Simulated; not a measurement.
InAs (model cell, started as layered BN type): relaxing the cell for a phonon run. The structure is hexagonal, space group P6_3/mmc (No. 194). The conventional cell has a = 4.599 Å, b = 4.599 Å, c = 6.016 Å, α = 90.00°, β = 90.00°, γ = 120.00°. In has 5 As at 2.66 to 3.01 Å nearest. Nearest to As lie 5 In at 2.66 to 3.01 Å. Farther neighbours are not listed. The calculation used DFT r2SCAN, scalar-relativistic, plane waves, PAW; PAW set soft_1, with cutoff 500 eV, 12×12×6 k-mesh, Methfessel-Paxton occupations, smearing width 0.2 eV, PAW set soft 1 in one of its runs. The space group after relaxation (within 0.01 Å) is P6_3/mmc and the lattice constant a is 4.599 Å. The lattice constant b is 4.599 Å and the lattice constant c is 6.016 Å. The volume per atom is 27.6 Å³. It took 3 runs, 60 s in all on 4 threads of Intel Xeon Platinum 8375C at 2.90GHz (Ice Lake), shared host (the runs of this entry). The forces vanish by symmetry and the pressure is -0.003 GPa, within the tolerances set. The cell now holds 27.55 Å³/atom. The relaxation keeps the symmetry of its start, so it says nothing on stability against lower symmetry. The structure was built from a prototype and need not be the compound's stable phase. The starting cell was built on a prototype and not taken from a measurement, so the phase need not exist.

[Hosts, paths, dates, database ids (printed as entryN), source tags and the programs' standing remarks are cut or masked in the printed files.]
